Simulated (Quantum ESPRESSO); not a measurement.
# Simulated XPS, UPS and emission spectra of MnO2, part 15 of 28

What would valence photoemission of MnO2 look like, and what sets its shape?

Quantum ESPRESSO 7.5; DFT, PBE, plane waves, ultrasoft GBRV pseudopotentials, scalar-relativistic (the session's first sound run).

So far, absolute magnetization (μB): step 2 (the base run: self-consistent run) 6.19; step 6 (PBE+U ultrasoft GBRV) 6.87; step 10 (PBE+U ultrasoft GBRV, other starting moments) 6.43; step 12 (PBEsol ultrasoft GBRV, potentials gbrv-PBEsol-1.5) 6.19.

## 16. With LDA: self-consistent run

This step: DFT, LDA, plane waves, ultrasoft GBRV pseudopotentials, scalar-relativistic (Quantum ESPRESSO 7.5).

The run is repeated with LDA on the same cell, to see how much the levels hang on the functional.

scf.in

```
&control
  calculation = 'scf'
  prefix = 'pes'
  outdir = './tmp'
  pseudo_dir = './pp'
  tprnfor = .true.
  tstress = .true.
/
&system
  ibrav = 0
  nat = 6
  ntyp = 2
  ecutwfc = 40.0
  ecutrho = 200.0
  occupations = 'smearing'
  nbnd = 45
  smearing = 'fd'
  degauss = 0.00147
  nspin = 2
  starting_magnetization(1) = 0.267
/
&electrons
  conv_thr = 3.6e-08
  mixing_beta = 0.3
  electron_maxstep = 120
/
ATOMIC_SPECIES
Mn 54.9380 mn_lda_v1.5.uspp.F.UPF
O 15.9990 o_lda_v1.2.uspp.F.UPF
CELL_PARAMETERS angstrom
 4.398300000 0.000000000 0.000000000
 0.000000000 4.398300000 0.000000000
 0.000000000 0.000000000 2.873000000
ATOMIC_POSITIONS crystal
Mn 0.500000000 0.500000000 0.500000000
Mn 0.000000000 0.000000000 0.000000000
O 0.805150000 0.194850000 0.500000000
O 0.694850000 0.694850000 0.000000000
O 0.194850000 0.805150000 0.500000000
O 0.305150000 0.305150000 0.000000000
K_POINTS automatic
6 6 8 0 0 0
```

Command:

```sh
$ OMP_NUM_THREADS=1 mpirun -n 4 pw.x -nk 4 -in scf.in > scf.out
```

The program printed:

```text
[banner, memory and clock lines left out]
Program PWSCF v.7.5 starts

          URL

     Message from routine setup:
     using ibrav=0 with symmetry is DISCOURAGED, use correct ibrav instead

     G-vector sticks info

     bravais-lattice index     =            0
     lattice parameter (alat)  =       8.3116  a.u.
     unit-cell volume          =     375.0610 (a.u.)^3
     number of atoms/cell      =            6
     number of atomic types    =            2
     number of electrons       =        54.00
     number of Kohn-Sham states=           45
     kinetic-energy cutoff     =      40.0000  Ry
     charge density cutoff     =     200.0000  Ry
     scf convergence threshold =      3.6E-08
     mixing beta               =       0.3000
     number of iterations used =            8  plain     mixing
     Exchange-correlation= SLA  PZ   NOGX NOGC
                           (   1   1   0   0   0   0   0)

     celldm(1)=   8.311582  celldm(2)=   0.000000  celldm(3)=   0.000000
     celldm(4)=   0.000000  celldm(5)=   0.000000  celldm(6)=   0.000000

     crystal axes: (cart. coord. in units of alat)
               a(1) = (   1.000000   0.000000   0.000000 )
               a(2) = (   0.000000   1.000000   0.000000 )
               a(3) = (   0.000000   0.000000   0.653207 )

     reciprocal axes: (cart. coord. in units 2 pi/alat)
               b(1) = (  1.000000  0.000000  0.000000 )
               b(2) = (  0.000000  1.000000  0.000000 )
               b(3) = (  0.000000  0.000000  1.530908 )

     PseudoPot. # 1 for Mn read from file:
     ./pp/mn_lda_v1.5.uspp.F.UPF
     Pseudo is Ultrasoft + core correction, Zval = 15.0
     Generated by new atomic code, or converted to UPF format
     Using radial grid of  859 points,  6 beta functions with:
                l(1) =   0
                l(2) =   0
                l(3) =   1
                l(4) =   1
                l(5) =   2
                l(6) =   2
     Q(r) pseudized with  8 coefficients,  rinner =    0.950   0.950   0.950
                                                       0.950   0.950

     PseudoPot. # 2 for O  read from file:
     ./pp/o_lda_v1.2.uspp.F.UPF
     Pseudo is Ultrasoft + core correction, Zval =  6.0
     Generated by new atomic code, or converted to UPF format
     Using radial grid of  737 points,  5 beta functions with:
                l(1) =   0
                l(2) =   0
                l(3) =   1
                l(4) =   1
                l(5) =   2
     Q(r) pseudized with  8 coefficients,  rinner =    0.900   0.900   0.900
                                                       0.900   0.900

     atomic species   valence    mass     pseudopotential
     Mn               15.00    54.93800     Mn( 1.00)
     O                 6.00    15.99900     O ( 1.00)

     Starting magnetic structure
     atomic species   magnetization
     Mn              0.267
     O               0.000

     16 Sym. Ops., with inversion, found ( 8 have fractional translation)

   Cartesian axes

     site n.     atom                  positions (alat units)
         1        Mn     tau(   1) = (   0.5000000   0.5000000   0.3266035  )
         2        Mn     tau(   2) = (   0.0000000   0.0000000   0.0000000  )
         3        O      tau(   3) = (   0.8051500   0.1948500   0.3266035  )
         4        O      tau(   4) = (   0.6948500   0.6948500   0.0000000  )
         5        O      tau(   5) = (   0.1948500   0.8051500   0.3266035  )
         6        O      tau(   6) = (   0.3051500   0.3051500   0.0000000  )

     number of k points=    50  Fermi-Dirac smearing, width (Ry)=  0.0015
                       cart. coord. in units 2pi/alat
        k(    1) = (   0.0000000   0.0000000   0.0000000), wk =   0.0034722
        k(    2) = (   0.0000000   0.0000000   0.1913636), wk =   0.0069444
        k(    3) = (   0.0000000   0.0000000   0.3827271), wk =   0.0069444
        k(    4) = (   0.0000000   0.0000000   0.5740907), wk =   0.0069444
        k(    5) = (   0.0000000   0.0000000  -0.7654542), wk =   0.0034722
        k(    6) = (   0.0000000   0.1666667   0.0000000), wk =   0.0138889
        k(    7) = (   0.0000000   0.1666667   0.1913636), wk =   0.0277778
        k(    8) = (   0.0000000   0.1666667   0.3827271), wk =   0.0277778
        k(    9) = (   0.0000000   0.1666667   0.5740907), wk =   0.0277778
        k(   10) = (   0.0000000   0.1666667  -0.7654542), wk =   0.0138889
        k(   11) = (   0.0000000   0.3333333   0.0000000), wk =   0.0138889
        k(   12) = (   0.0000000   0.3333333   0.1913636), wk =   0.0277778
        k(   13) = (   0.0000000   0.3333333   0.3827271), wk =   0.0277778
        k(   14) = (   0.0000000   0.3333333   0.5740907), wk =   0.0277778
        k(   15) = (   0.0000000   0.3333333  -0.7654542), wk =   0.0138889
        k(   16) = (   0.0000000  -0.5000000   0.0000000), wk =   0.0069444
[...]
k(   43) = (   0.3333333  -0.5000000   0.3827271), wk =   0.0277778
        k(   44) = (   0.3333333  -0.5000000   0.5740907), wk =   0.0277778
        k(   45) = (   0.3333333  -0.5000000  -0.7654542), wk =   0.0138889
        k(   46) = (  -0.5000000  -0.5000000   0.0000000), wk =   0.0034722
        k(   47) = (  -0.5000000  -0.5000000   0.1913636), wk =   0.0069444
        k(   48) = (  -0.5000000  -0.5000000   0.3827271), wk =   0.0069444
        k(   49) = (  -0.5000000  -0.5000000   0.5740907), wk =   0.0069444
        k(   50) = (  -0.5000000  -0.5000000  -0.7654542), wk =   0.0034722

     Dense  grid:    17973 G-vectors     FFT dimensions: (  40,  40,  30)

     Smooth grid:    12801 G-vectors     FFT dimensions: (  36,  36,  24)

     Check: negative core charge=   -0.000051
     Generating pointlists ...
     new r_m :   0.1763 (alat units)  1.4651 (a.u.) for type    1
     new r_m :   0.1763 (alat units)  1.4651 (a.u.) for type    2

     Initial potential from superposition of free atoms

     starting charge      52.9999, renormalised to      54.0000
     Starting wfcs are   42 randomized atomic wfcs +    3 random wfcs

     per-process dynamical memory:    53.5 Mb

     Self-consistent Calculation

     iteration #  1     ecut=    40.00 Ry     beta= 0.30
     Davidson diagonalization with overlap
     ethr =  1.00E-02,  avg # of iterations =  5.2

     total energy              =    -550.53427011 Ry
     estimated scf accuracy    <       4.59212283 Ry

     total magnetization       =     6.00 Bohr mag/cell
     absolute magnetization    =     6.13 Bohr mag/cell

     iteration #  2     ecut=    40.00 Ry     beta= 0.30
     Davidson diagonalization with overlap
     ethr =  8.50E-03,  avg # of iterations =  1.8

     total energy              =    -550.77849706 Ry
     estimated scf accuracy    <       4.84458101 Ry

     total magnetization       =     3.95 Bohr mag/cell
     absolute magnetization    =     4.29 Bohr mag/cell

     iteration #  3     ecut=    40.00 Ry     beta= 0.30
     Davidson diagonalization with overlap
     ethr =  8.50E-03,  avg # of iterations =  1.0

     total energy              =    -551.55786660 Ry
     estimated scf accuracy    <       0.72411767 Ry

     total magnetization       =     6.00 Bohr mag/cell
     absolute magnetization    =     6.23 Bohr mag/cell

     iteration #  4     ecut=    40.00 Ry     beta= 0.30
     Davidson diagonalization with overlap
     ethr =  1.34E-03,  avg # of iterations =  1.3

     total energy              =    -551.66430142 Ry
     estimated scf accuracy    <       0.05714924 Ry

     total magnetization       =     5.88 Bohr mag/cell
     absolute magnetization    =     6.10 Bohr mag/cell

     iteration #  5     ecut=    40.00 Ry     beta= 0.30
     Davidson diagonalization with overlap
     ethr =  1.06E-04,  avg # of iterations =  1.9

     total energy              =    -551.67168844 Ry
     estimated scf accuracy    <       0.01528109 Ry

     total magnetization       =     5.95 Bohr mag/cell
     absolute magnetization    =     6.14 Bohr mag/cell

     iteration #  6     ecut=    40.00 Ry     beta= 0.30
     Davidson diagonalization with overlap
     ethr =  2.83E-05,  avg # of iterations =  2.4

     total energy              =    -551.67656393 Ry
     estimated scf accuracy    <       0.01998268 Ry

     total magnetization       =     5.86 Bohr mag/cell
     absolute magnetization    =     6.02 Bohr mag/cell

     iteration #  7     ecut=    40.00 Ry     beta= 0.30
     Davidson diagonalization with overlap
     ethr =  2.83E-05,  avg # of iterations =  1.0

     total energy              =    -551.67582151 Ry
     estimated scf accuracy    <       0.00614593 Ry

     total magnetization       =     5.87 Bohr mag/cell
     absolute magnetization    =     6.02 Bohr mag/cell

     iteration #  8     ecut=    40.00 Ry     beta= 0.30
     Davidson diagonalization with overlap
     ethr =  1.14E-05,  avg # of iterations =  1.3

     total energy              =    -551.67647090 Ry
     estimated scf accuracy    <       0.00003534 Ry

     total magnetization       =     5.88 Bohr mag/cell
     absolute magnetization    =     6.02 Bohr mag/cell

     iteration #  9     ecut=    40.00 Ry     beta= 0.30
     Davidson diagonalization with overlap
     ethr =  6.54E-08,  avg # of iterations =  2.4

     total energy              =    -551.67648234 Ry
     estimated scf accuracy    <       0.00003472 Ry

     total magnetization       =     5.88 Bohr mag/cell
     absolute magnetization    =     6.01 Bohr mag/cell

     iteration # 10     ecut=    40.00 Ry     beta= 0.30
     Davidson diagonalization with overlap
     ethr =  6.43E-08,  avg # of iterations =  1.4

     total energy              =    -551.67648799 Ry
     estimated scf accuracy    <       0.00000092 Ry

     total magnetization       =     5.88 Bohr mag/cell
     absolute magnetization    =     6.00 Bohr mag/cell

     iteration # 11     ecut=    40.00 Ry     beta= 0.30
     Davidson diagonalization with overlap
     ethr =  1.71E-09,  avg # of iterations =  1.8

     total energy              =    -551.67648800 Ry
     estimated scf accuracy    <       0.00000131 Ry

     total magnetization       =     5.88 Bohr mag/cell
     absolute magnetization    =     6.00 Bohr mag/cell

     iteration # 12     ecut=    40.00 Ry     beta= 0.30
     Davidson diagonalization with overlap
     ethr =  1.71E-09,  avg # of iterations =  1.3

     total energy              =    -551.67648807 Ry
     estimated scf accuracy    <       0.00000023 Ry

     total magnetization       =     5.88 Bohr mag/cell
     absolute magnetization    =     6.00 Bohr mag/cell

     iteration # 13     ecut=    40.00 Ry     beta= 0.30
     Davidson diagonalization with overlap
     ethr =  4.33E-10,  avg # of iterations =  1.0

     Magnetic moment per site  (integrated on atomic sphere of radius R)
     atom   1 (R=0.176)  charge= 11.6484  magn=  2.3177
     atom   2 (R=0.176)  charge= 11.6484  magn=  2.3177
     atom   3 (R=0.176)  charge=  5.1819  magn=  0.1071
     atom   4 (R=0.176)  charge=  5.1819  magn=  0.1071
     atom   5 (R=0.176)  charge=  5.1819  magn=  0.1071
     atom   6 (R=0.176)  charge=  5.1819  magn=  0.1071

     End of self-consistent calculation

     Number of k-points >= 100: set verbosity='high' to print the bands.

     the Fermi energy is    10.5906 ev

!    total energy              =    -551.67648811 Ry
     estimated scf accuracy    <          4.8E-09 Ry
     smearing contrib. (-TS)   =      -0.00015606 Ry
     internal energy E=F+TS    =    -551.67633205 Ry

     The total energy is F=E-TS. E is the sum of the following terms:
     one-electron contribution =    -263.41812248 Ry
     hartree contribution      =     158.56022564 Ry
     xc contribution           =     -80.94540271 Ry
     ewald contribution        =    -365.87303251 Ry

     total magnetization       =     5.88 Bohr mag/cell
     absolute magnetization    =     6.00 Bohr mag/cell

     convergence has been achieved in  13 iterations

     Forces acting on atoms (cartesian axes, Ry/au):

     atom    1 type  1   force =     0.00000000    0.00000000    0.00000000
     atom    2 type  1   force =     0.00000000    0.00000000    0.00000000
     atom    3 type  2   force =     0.00184832   -0.00184832    0.00000000
     atom    4 type  2   force =    -0.00184832   -0.00184832   -0.00000000
     atom    5 type  2   force =    -0.00184832    0.00184832   -0.00000000
     atom    6 type  2   force =     0.00184832    0.00184832    0.00000000

     Total force =     0.005228     Total SCF correction =     0.000053

     Computing stress (Cartesian axis) and pressure

          total   stress  (Ry/bohr**3)                   (kbar)     P=     -104.28
  -0.00058328   0.00000000   0.00000000          -85.80        0.00        0.00
   0.00000000  -0.00058328   0.00000000            0.00      -85.80        0.00
   0.00000000   0.00000000  -0.00095999            0.00        0.00     -141.22

     XML data file, charge density, pseudopotentials, collected wavefunctions

                                        0.00s GPU  (     972 calls)
```

The job ended after 32 s (4 MPI ranks of Arm Neoverse V2, shared host; 2.2 min of CPU time).

This step gave:

* free energy: -7505.9410 eV
* Fermi energy: 10.59 eV
* pressure: -10.43 GPa
* absolute magnetization: 6 μB
* magnetization: 5.88 μB
* site moments: 2.318, 2.318, 0.1071, 0.1071, 0.1071, 0.1071 μB

The cell carries a net spin moment of 5.88 μB and an absolute one of 6.00 μB.

(Part 15 of 28 ends here.)

[Logs are printed without paths, hosts, clocks, repeated set-up lines and the standing remarks that a program may print on its own settings, such as how far it seeks lower states.]

[Hosts, paths, dates, database ids (printed as entryN), source tags and the programs' standing remarks are cut or masked in the printed files.]

[Maps of the electrostatic potential energy from the unnamed code leave out the sawtooth potential of an applied field or a dipole correction, so their vacuum need not be flat; work functions include it.]

[Peak lists hold at most the 14 tallest peaks of each spectrum; further lines can be left out.]
